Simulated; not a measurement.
# Offsets and T(E) for GaN/AlN, part 4 of 5

Aim: the band alignment of GaN/AlN and what a thin layer of the second crystal passes. The lead is GaN zinc blende(001) and the layer set into it AlN zinc blende(001), on a common net of side 3.111 Å (-3.3 % and +0.0 % against typed lattice constants near PBE's). Layer spacings come from each crystal relaxed along the normal on that net, and the joins take bond lengths estimated from both crystals. The first steps treat the bulk crystals alone. PBEsol has lattice constants of its own, so the true strain differs. A measured valence offset exists (0.60 eV, GaN higher) and is compared at the end.

PBEsol DFT, plane waves, PAW files (the session's first sound run).

So far. Step 10 (Transmission through the layer, stack GaN 16 / AlN 12 …): At the listed wavevectors the lead's channels close after +0.04 eV and open again at +1.86 eV (grid energies). At +2.06 eV, 0.2 eV over the upper of these grid energies, the mean transmission is 0.0070, and at -0.16 eV it is 0.0013. In the worse lead the potential repeats within 1 meV, which the program lets pass.

**11. Side by side**

Times are for 8 threads of Arm Neoverse N1, shared host. The runs compared:

```tsv
no.	barrier thickness (Å)	potential step in the lower lead (meV)	time	memory (GiB)
1	2.22	1.3	20 s	1.3
2	4.39	1.4	19 s	1.3
3	8.75	1.2	26 s	1.6
4	10.92	1.1	40 s	2.0
5	13.1	1	38 s	2.0
```

The runs together. Table of transmission, mean over the listed wavevectors by energy, zero at the highest filled level on the SCF mesh:

```tsv
energy (eV)	2.22	4.39	8.75	10.92	13.1
-1.5000	2.19	1.95	2.11	2.06	2.86
-1.3600	2.15	1.68	2.46	1.82	1.82
-1.2200	2.10	1.44	1.65	2.38	1.80
-1.0100	2.02	1.15	0.463	0.328	0.247
-0.7300	1.88	0.879	0.212	0.113	0.0615
-0.5200	1.71	0.711	0.140	0.0646	0.0300
-0.2400	1.18	0.368	0.0470	0.0180	0.00706
-0.0300	0.267	0.0281	2.8e-4	2.7e-5	2.6e-6
0.2500	0	0	0	0	0
0.5300	0	0	0	0	0
0.7400	0	0	0	0	0
1.0200	0	0	0	0	0
1.2300	0	0	0	0	0
1.5100	0	0	0	0	0
1.7200	0	0	0	0	0
2.0000	0.669	0.278	0.0367	0.0119	0.00484
2.2800	0.813	0.485	0.103	0.0347	0.0200
2.4900	0.851	0.574	0.174	0.326	0.0229
2.7700	0.874	0.658	0.244	0.158	0.0780
2.9100	0.877	0.692	0.315	0.220	0.128
2.9800	0.875	0.714	0.354	0.260	0.152
3.2600	0.106	0.763	0.53	0.493	0.530
3.4700	1.18	0.908	0.897	0.822	1.22
3.7500	1.72	1.58	1.66	1.77	1.83
```

**12. Aligning the bands**

This step: Band offsets by the line-up of averaged potentials, PBEsol DFT, plane waves, PAW files.

The middles of both crystals in the thickest stack are taken as bulk-like. The averaged potential there ties each bulk run's band edges to one scale.

The input, align.yaml:

```yaml
offset:
  left: { bulk: { run: GaN.run }, window: [6.308, 10.91], period: 2.301 }
  right: { bulk: { run: AlN.run }, window: [22.198, 26.551], period: 2.1766 }
  interface: { run: b12.run, axis: 3 }
```

Launch:

```sh
dft align-bands align.yaml -- --threads 8 --pin off
```

Numbers of over 12 decimals in the logs are rounded to 6 here.

Log:

```text
valence offset -1.055 eV, conduction offset +0.321 eV (right less left)
  left: levels by pbesol on the potential of pbesol; from 6.31 to 10.91 Å its average varies by 0.0016 eV and climbs by +0.0016; the bulk's density to 0.00 %
  right: levels by pbesol on the potential of pbesol; from 22.20 to 26.55 Å its average varies by 0.0019 eV and climbs by +0.0019; the bulk's density to 0.00 %
  line-up +0.0974 eV
```

Elapsed: 0.12 s, on 8 threads of Arm Neoverse N1, shared host.

This step gave:

* valence-band offset: -1.055 eV
* conduction-band offset: 0.3212 eV
* line-up of the mean potentials: 0.09737 eV
* climb of the potential across the left window: 0.001636 eV
* climb of the potential across the right window: 0.001859 eV

The valence offset is -1.06 eV. Inside the windows the averaged potential varies by 0.0019 eV at most, within the program's limit of 0.03 eV. By hand: the valence edge lies +4.652 eV from the mean potential in the first crystal and +3.499 eV in the second, and the means differ by +0.097 eV across the join, so the offset is (+3.499) − (+4.652) + (+0.097) = -1.055 eV.

**13. The alignment as a diagram**

This step: Band alignment, PBEsol DFT, plane waves, PAW files.

No new run: the edges on one scale.

The band alignment (eV, zero at the valence edge of the left side):

```tsv
	conduction bottom	valence top
GaN (PBEsol)	1.75	0.00
AlN (PBEsol)	2.08	-1.06
```

**14. Relaxation**

This step: PBEsol DFT, plane waves, PAW files.

The stack is relaxed at a fixed cell, since the spacings at the joins were only estimated. The total length stays as laid. The atoms in the middle of the lead are held.

The input, input.yaml:

```yaml
crystal:
  lattice:
    - [3.111, 0.0, 0.0]
    - [0.0, 3.111, 0.0]
    - [0.0, 0.0, 31.468323556]
  atoms:
    - { symbol: Ga, position: [0.0, 0.0, 0.0] }
    - { symbol: "N", position: [0.5, 0.0, 0.0365607301] }
    - { symbol: Ga, position: [0.5, 0.5, 0.0731214603] }
    - { symbol: "N", position: [0.0, 0.5, 0.1096821904] }
    - { symbol: Ga, position: [0.0, 0.0, 0.1462429206] }
    - { symbol: "N", position: [0.5, 0.0, 0.1828036507] }
    - { symbol: Ga, position: [0.5, 0.5, 0.2193643809] }
    - { symbol: "N", position: [0.0, 0.5, 0.255925111] }
    - { symbol: Ga, position: [0.0, 0.0, 0.2924858412] }
    - { symbol: "N", position: [0.5, 0.0, 0.3290465713] }
    - { symbol: Ga, position: [0.5, 0.5, 0.3656073015] }
    - { symbol: "N", position: [0.0, 0.5, 0.4021680316] }
    - { symbol: Ga, position: [0.0, 0.0, 0.4387287618] }
    - { symbol: "N", position: [0.5, 0.0, 0.4752894919] }
    - { symbol: Ga, position: [0.5, 0.5, 0.5118502221] }
    - { symbol: "N", position: [0.0, 0.5, 0.5484109522] }
    - { symbol: Al, position: [0.0, 0.0, 0.5837198474] }
    - { symbol: "N", position: [0.5, 0.0, 0.6183041475] }
    - { symbol: Al, position: [0.5, 0.5, 0.6528884477] }
    - { symbol: "N", position: [0.0, 0.5, 0.6874727478] }
    - { symbol: Al, position: [0.0, 0.0, 0.7220570479] }
    - { symbol: "N", position: [0.5, 0.0, 0.756641348] }
    - { symbol: Al, position: [0.5, 0.5, 0.7912256482] }
    - { symbol: "N", position: [0.0, 0.5, 0.8258099483] }
    - { symbol: Al, position: [0.0, 0.0, 0.8603942484] }
    - { symbol: "N", position: [0.5, 0.0, 0.8949785485] }
    - { symbol: Al, position: [0.5, 0.5, 0.9295628486] }
    - { symbol: "N", position: [0.0, 0.5, 0.9641471488] }
kpoints:
  mp_grid: { grid: [8, 8, 1] }
scf:
  occupations: { method: fixed }
  max_iter: 120
hamiltonian:
  xc: pbesol
output:
  eigenvalues: false
  forces: true
relax:
  f_tol: 0.03
  max_steps: 40
  constraints: [{ sites: [2, 3, 4, 5, 6, 7, 8, 9, 10, 11, 12, 13] }]
```

Launch:

```sh
dft run input.yaml --threads 8 --pin off --max-ram 16384MiB --backend cpu --events-out ev --progress --plain --runs-dir out
```

Log:

```text
settings of this run that can trade accuracy for cost: output.eigenvalues: false. Do not mix this run's numbers with those of runs without the same settings; the input reference describes each key
[...]
Crystal: 28 atoms, lattice volume = 304.561 Å³
Basis set: ecut = 420 eV, 6001 PW (Γ), exchange–correlation on 48×48×432 points (8 copies of the dense FFT grid, shifted against one another)
Bands: 124, of which v1, the nominal top of the filled ones, is band 96 counted from 1 (95 counted from 0)
Symmetry: 4 space group operations
[...]
k-points: 25 of 64
[...]
SCF iter   1: F=—  HF=-38418.119429 eV  |F-HF|=—  |Δ(HF+E_count)|=         —  Δρ=1.12e-2  dr2=4.38e-1  ethr=1.77e-3  ⟨swp⟩=4.8  Hψ=10057  notcnv=0  defer=619
[...]
SCF iter   6: F=-38417.996441 eV  HF=-38417.996441 eV  |F-HF|=3.68e-7  |Δ(HF+E_count)|=   2.41e-5  Δρ=2.79e-5  dr2=1.36e-6  ethr=1.17e-8  ⟨swp⟩=4.0  Hψ=10220  notcnv=0
SCF 1 converged in 6 iterations: F = -38417.996441 eV  dr2 = 1.36e-6
[...]
relax step   1: F+E_penalty+E_count = -38417.99644111 eV  Δ(F+E_penalty+E_count) = +0.000e0 eV  max|allowed force component| = 5.827e-1 eV/Å  Δτ_max = 0.0000 Å  (6 SCF iters, dr2 threshold 2.25e-5 eV, accepted)
[...]
SCF iter   4: F=-38418.010399 eV  HF=-38418.010406 eV  |F-HF|=7.49e-6  |Δ(HF+E_count)|=   4.85e-5  Δρ=6.22e-5  dr2=1.37e-5  ethr=1.11e-8  ⟨swp⟩=2.8  Hψ=10861  notcnv=0
SCF 2 converged in 4 iterations: F = -38418.010399 eV  dr2 = 1.37e-5
relax step   2: F+E_penalty+E_count = -38418.01039876 eV  Δ(F+E_penalty+E_count) = -1.396e-2 eV  max|allowed force component| = 2.749e-1 eV/Å  Δτ_max = 0.0195 Å  (4 SCF iters, dr2 threshold 2.12e-5 eV, accepted)
SCF iter   1: F=—  HF=-38418.014786 eV  |F-HF|=—  |Δ(HF+E_count)|=         —  Δρ=9.64e-4  dr2=3.63e-3  ethr=1.60e-5  ⟨swp⟩=3.6  Hψ=6085  notcnv=0  defer=550
[...]
SCF iter   5: F=-38418.014009 eV  HF=-38418.014009 eV  |F-HF|=7.65e-7  |Δ(HF+E_count)|=   9.70e-7  Δρ=1.75e-5  dr2=7.95e-7  ethr=2.46e-9  ⟨swp⟩=4.0  Hψ=9617  notcnv=0
SCF 3 converged in 5 iterations: F = -38418.014009 eV  dr2 = 7.95e-7
relax step   3: F+E_penalty+E_count = -38418.01400867 eV  Δ(F+E_penalty+E_count) = -3.610e-3 eV  max|allowed force component| = 4.451e-3 eV/Å  Δτ_max = 0.0149 Å  (5 SCF iters, dr2 threshold 4.72e-6 eV, accepted)
[...]
SCF iter   3: F=-38418.014009 eV  HF=-38418.014009 eV  |F-HF|=1.15e-9  |Δ(HF+E_count)|=   1.87e-9  Δρ=4.20e-6  dr2=5.21e-8  ethr=5.21e-11  ⟨swp⟩=3.5  Hψ=8219  notcnv=0
SCF 4 converged in 3 iterations: F = -38418.014009 eV  dr2 = 5.21e-8
relax step   4: F+E_penalty+E_count = -38418.01400920 eV  Δ(F+E_penalty+E_count) = -5.260e-7 eV  max|allowed force component| = 4.432e-3 eV/Å  Δτ_max = 0.0000 Å  (3 SCF iters, accepted)
SCF converged after 3 iterations
Free energy (F): -38418.014009 eV
[...]
Internal energy: -38418.014009 eV  (E = F + TS)
E sigma→0 (E₀):  -38418.014009 eV
Fermi energy:    8.945080 eV
[...]
--- Forces (eV/Å), atoms counted from 1 ---
  atom   1  Ga     0.00000000     0.00000000    -0.00010817
  atom   2  N      0.00000000     0.00000000     0.00192985
  atom   3  Ga     0.00000000     0.00000000    -0.00292482
  atom   4  N      0.00000000     0.00000000    -0.00120674
  atom   5  Ga     0.00000000     0.00000000     0.00030263
  atom   6  N      0.00000000     0.00000000    -0.00016408
  atom   7  Ga     0.00000000     0.00000000     0.00015276
  atom   8  N      0.00000000     0.00000000    -0.00000783
  atom   9  Ga     0.00000000     0.00000000    -0.00008974
  atom  10  N      0.00000000     0.00000000     0.00015199
  atom  11  Ga     0.00000000     0.00000000    -0.00024997
  atom  12  N      0.00000000     0.00000000     0.00124157
  atom  13  Ga     0.00000000     0.00000000     0.00513503
  atom  14  N      0.00000000     0.00000000    -0.00034601
  atom  15  Ga     0.00000000     0.00000000     0.00153562
  atom  16  N      0.00000000     0.00000000     0.00443231
  atom  17  Al     0.00000000     0.00000000    -0.00128692
  atom  18  N      0.00000000     0.00000000    -0.00113819
  atom  19  Al     0.00000000     0.00000000    -0.00159639
  atom  20  N      0.00000000     0.00000000    -0.00001164
  atom  21  Al     0.00000000     0.00000000    -0.00078017
  atom  22  N      0.00000000     0.00000000    -0.00023369
  atom  23  Al     0.00000000     0.00000000    -0.00106779
  atom  24  N      0.00000000     0.00000000    -0.00022039
  atom  25  Al     0.00000000     0.00000000    -0.00011543
  atom  26  N      0.00000000     0.00000000    -0.00082663
  atom  27  Al     0.00000000     0.00000000     0.00087368
  atom  28  N      0.00000000     0.00000000    -0.00352213
  max |Σ_I F_I| component: 1.41e-4 eV/Å
--- Relaxed structure (4 steps of the walk, 4 accepted, 0 SCFs on fresh bases) ---
  F+E_penalty+E_count = -38418.01400920 eV   max|allowed force component| = 4.432e-3 eV/Å
  atoms:
    - { symbol: Ga, position: [0.0, 0.0, -4.890535003286378e-5] }
    - { symbol: N, position: [0.5, 0.0, 0.036565] }
    - { symbol: Ga, position: [0.5, 0.5, 0.073121] }
    - { symbol: N, position: [0.0, 0.5, 0.1096821904] }
    - { symbol: Ga, position: [0.0, 0.0, 0.146243] }
    - { symbol: N, position: [0.5, 0.0, 0.1828036507] }
    - { symbol: Ga, position: [0.5, 0.5, 0.219364] }
    - { symbol: N, position: [0.0, 0.5, 0.255925111] }
    - { symbol: Ga, position: [0.0, 0.0, 0.292486] }
    - { symbol: N, position: [0.5, 0.0, 0.329047] }
    - { symbol: Ga, position: [0.5, 0.5, 0.365607] }
    - { symbol: N, position: [0.0, 0.5, 0.402168] }
    - { symbol: Ga, position: [0.0, 0.0, 0.438729] }
    - { symbol: N, position: [0.5, 0.0, 0.475289] }
    - { symbol: Ga, position: [0.5, 0.5, 0.511910] }
    - { symbol: N, position: [0.0, 0.5, 0.548816] }
    - { symbol: Al, position: [0.0, 0.0, 0.583004] }
    - { symbol: N, position: [0.5, 0.0, 0.617549] }
    - { symbol: Al, position: [0.5, 0.5, 0.652156] }
    - { symbol: N, position: [0.0, 0.5, 0.686758] }
    - { symbol: Al, position: [0.0, 0.0, 0.721358] }
    - { symbol: N, position: [0.5, 0.0, 0.755957] }
    - { symbol: Al, position: [0.5, 0.5, 0.790555] }
    - { symbol: N, position: [0.0, 0.5, 0.825151] }
    - { symbol: Al, position: [0.0, 0.0, 0.859748] }
    - { symbol: N, position: [0.5, 0.0, 0.894347] }
    - { symbol: Al, position: [0.5, 0.5, 0.928880] }
    - { symbol: N, position: [0.0, 0.5, 0.963056] }
[...]
```

Wall time 58 s (8 threads); peak memory 1.8 GiB.

Relaxation path:

```tsv
step	energy less that of the first step (eV)	largest force component (eV/Å)
1	0.0000	0.5827
2	-0.0140	0.2749
3	-0.0176	0.0045
4	-0.0176	0.0044
```

The run keeps the 4 symmetry operations that it works with, so distortions that break them were not tested.

The atoms that moved most (Å):

```tsv
atom	dx	dy	dz	length
N28	0.000	0.000	-0.034	0.034
N18	0.000	0.000	-0.024	0.024
Al19	0.000	0.000	-0.023	0.023
Al17	0.000	0.000	-0.023	0.023
N20	0.000	0.000	-0.022	0.022
Al21	0.000	0.000	-0.022	0.022
N22	0.000	0.000	-0.022	0.022
Al27	0.000	0.000	-0.021	0.021
```

Final coordinates:

```xyz
28
Lattice="3.1110 0.0000 0.0000 0.0000 3.1110 0.0000 0.0000 0.0000 31.4683" Properties=species:S:1:pos:R:3 pbc="T T T"
Ga    0.0000    0.0000   -0.0015
N     1.5555    0.0000    1.1506
Ga    1.5555    1.5555    2.3010
N     0.0000    1.5555    3.4515
Ga    0.0000    0.0000    4.6020
N     1.5555    0.0000    5.7525
Ga    1.5555    1.5555    6.9030
N     0.0000    1.5555    8.0535
Ga    0.0000    0.0000    9.2040
N     1.5555    0.0000   10.3545
Ga    1.5555    1.5555   11.5050
N     0.0000    1.5555   12.6556
Ga    0.0000    0.0000   13.8061
N     1.5555    0.0000   14.9566
Ga    1.5555    1.5555   16.1090
N     0.0000    1.5555   17.2703
Al    0.0000    0.0000   18.3462
N     1.5555    0.0000   19.4332
Al    1.5555    1.5555   20.5223
N     0.0000    1.5555   21.6111
Al    0.0000    0.0000   22.6999
N     1.5555    0.0000   23.7887
Al    1.5555    1.5555   24.8774
N     0.0000    1.5555   25.9661
Al    0.0000    0.0000   27.0548
N     1.5555    0.0000   28.1436
Al    1.5555    1.5555   29.2303
N     0.0000    1.5555   30.3057
```

Numbers from this step:

```
free energy  : -38418.0140 eV
Fermi energy : 8.945 eV
```

The largest force component on a free atom ends at 0.0044 eV/Å.

**15. T(E) with relaxed joins, stack GaN 16 / AlN 12, barrier thickness 13.1 Å**

This step: PBEsol DFT, plane waves, PAW files; ballistic transmission by layer matching, the first crystal as both leads.

T(E) again on the relaxed positions.

The input, input.yaml:

```yaml
crystal:
  lattice:
    - [3.111, 0.0, 0.0]
    - [0.0, 3.111, 0.0]
    - [0.0, 0.0, 31.468323556]
  atoms:
    - { symbol: Ga, position: [0.0, 0.0, -4.89054e-05] }
    - { symbol: "N", position: [0.5, 0.0, 0.0365645524] }
    - { symbol: Ga, position: [0.5, 0.5, 0.0731214603] }
    - { symbol: "N", position: [0.0, 0.5, 0.1096821904] }
    - { symbol: Ga, position: [0.0, 0.0, 0.1462429206] }
    - { symbol: "N", position: [0.5, 0.0, 0.1828036507] }
    - { symbol: Ga, position: [0.5, 0.5, 0.2193643809] }
    - { symbol: "N", position: [0.0, 0.5, 0.255925111] }
    - { symbol: Ga, position: [0.0, 0.0, 0.2924858412] }
    - { symbol: "N", position: [0.5, 0.0, 0.3290465713] }
    - { symbol: Ga, position: [0.5, 0.5, 0.3656073015] }
    - { symbol: "N", position: [0.0, 0.5, 0.4021680316] }
    - { symbol: Ga, position: [0.0, 0.0, 0.4387287618] }
    - { symbol: "N", position: [0.5, 0.0, 0.4752894919] }
    - { symbol: Ga, position: [0.5, 0.5, 0.5119104623] }
    - { symbol: "N", position: [0.0, 0.5, 0.5488160903] }
    - { symbol: Al, position: [0.0, 0.0, 0.5830038826] }
    - { symbol: "N", position: [0.5, 0.0, 0.6175493999] }
    - { symbol: Al, position: [0.5, 0.5, 0.6521562978] }
    - { symbol: "N", position: [0.0, 0.5, 0.6867579398] }
    - { symbol: Al, position: [0.0, 0.0, 0.7213577168] }
    - { symbol: "N", position: [0.5, 0.0, 0.7559567066] }
    - { symbol: Al, position: [0.5, 0.5, 0.7905551803] }
    - { symbol: "N", position: [0.0, 0.5, 0.8251508558] }
    - { symbol: Al, position: [0.0, 0.0, 0.8597479631] }
    - { symbol: "N", position: [0.5, 0.0, 0.894347352] }
    - { symbol: Al, position: [0.5, 0.5, 0.9288803061] }
    - { symbol: "N", position: [0.0, 0.5, 0.9630555118] }
kpoints:
  mp_grid: { grid: [8, 8, 1] }
scf:
  occupations: { method: fixed }
  max_iter: 120
hamiltonian:
  xc: pbesol
output:
  eigenvalues: true
  transmission:
    leads: [[7, 9]]
    kpoints: [[0.0, 0.0]]
    e_range: [-1.5, 3.8]
    de: 0.07
  write_potential: true
  write_density: true
  volumetric_format: npy
checkpoint:
  write: relaxed.run
  compress: false
  write_wavefunctions: false
```

Log:

```text
Warning: at least one further symmetry operation maps every atom of the structure, as the run holds it, onto an atom to within 4.01e-5 (fractional), and is not used: no operation is sought that the atoms, as the run holds them, miss by more than 2.00e-5, twice crystal.symmetry.tolerance (1.0e-5). The run uses 4 unitary operations. The run imposes no operation that its atoms and lattice do not hold. Figures that only  [...]
[...]
Crystal: 28 atoms, lattice volume = 304.561 Å³
Basis set: ecut = 420 eV, 6001 PW (Γ)
Bands: 124, of which v1, the nominal top of the filled ones, is band 96 counted from 1 (95 counted from 0)
Symmetry: 4 space group operations
[...]
k-points: 25 of 64
[...]
SCF iter   1: F=—  HF=-38418.133246 eV  |F-HF|=—  |Δ(HF+E_count)|=         —  Δρ=1.12e-2  dr2=4.19e-1  ethr=1.77e-3  ⟨swp⟩=4.8  Hψ=10380  notcnv=0  defer=609
[...]
SCF iter   8: F=-38418.013993 eV  HF=-38418.013993 eV  |F-HF|=2.06e-9  |Δ(HF+E_count)|=   4.28e-8  Δρ=2.23e-6  dr2=1.05e-8  ethr=5.21e-11  ⟨swp⟩=16.2  Hψ=17033  notcnv=0
SCF 1 converged in 8 iterations: F = -38418.013993 eV  dr2 = 1.05e-8
[...]
transmission: 19 of 44 steps passed
transmission: 35 of 44 steps passed
transmission: 44 of 44 steps passed
SCF converged after 8 iterations
Free energy (F): -38418.013993 eV
[...]
Internal energy: -38418.013993 eV  (E = F + TS)
E sigma→0 (E₀):  -38418.013993 eV
Fermi energy:    8.945089 eV
[...]
--- Band table (eV; the first three rows and the last of 25) ---
  k-point 0: bands = [... 92 lower, 8.7176, 8.7177, 8.9451, 8.9451, 11.0356, 11.5482, 11.6774, 12.1356, ... 24 higher]
  k-point 1: bands = [... 92 lower, 8.5513, 8.6107, 8.7040, 8.9137, 11.8226, 12.1460, 12.2072, 12.6556, ... 24 higher]
  k-point 2: bands = [... 92 lower, 8.1862, 8.3988, 8.6327, 8.7927, 12.9960, 13.0745, 13.3093, 13.3331, ... 24 higher]
  k-point 24: bands = [... 92 lower, 6.2681, 6.2783, 6.2783, 6.3057, 11.5636, 11.6205, 12.1716, 12.2198, ... 24 higher]
--- Transmission ---
  basis      : 89 plane waves across, 44 finite elements along
  points     : 1, as listed
[...]
channels       : 0.000000e0 a spin
[...]
slowest decay  : 0.1470 /Å at (0.0000, 0.0000)
  junction   : crystal 0 to crystal 0, 9.14 to 38.31 Å
    transmission   : 0.000000e0 a spin
[...]
```

Run time: 34 s. Hardware: 8 threads; peak memory 2 GiB.

This step gave:

```
gap on the k-mesh                : 2.091 eV
potential step in the lower lead : 0.2 meV
```

One spin. The transmission, mean over the listed wavevectors by energy, zero at the highest filled level on the SCF mesh:

energy (eV), transmission, mean over the listed wavevectors and a bar:
```
   -1.430       2.75 ############################
   -1.360       2.99 ##############################
   -1.220       2.38 ########################
   -1.010       2.03 ####################
   -0.940       2.08 #####################
   -0.800       0.27 ###
   -0.590       0.09 #
   -0.380       0.04 
   -0.170       0.00 
   -0.030       0.00 
    0.180       0.00 
    0.390       0.00 
    0.600       0.00 
    0.810       0.00 
    1.020       0.00 
    1.230       0.00 
    1.370       0.00 
    1.580       0.00 
    1.790       0.00 
    2.000       0.00 
    2.210       0.01 
    2.420       0.02 
    2.630       0.00 
    2.770       0.03 
    2.980       0.06 #
    3.190       0.65 #######
    3.400       0.38 ####
    3.610       1.52 ###############
```

At the listed wavevectors the lead's channels close after +0.04 eV and open again at +1.86 eV (grid energies). At +2.06 eV, 0.2 eV over the upper of these grid energies, the mean transmission is 0.0042, and at -0.16 eV it is 0.0025. In the worse lead the potential repeats within 0.2 meV, which the program lets pass.

(Part 4 of 5 ends here.)

[Logs are printed without paths, hosts, clocks, repeated set-up lines and the standing remarks that a program may print on its own settings, such as how far it seeks lower states.]

[Hosts, paths, dates, database ids (printed as entryN), source tags and the programs' standing remarks are cut or masked in the printed files.]
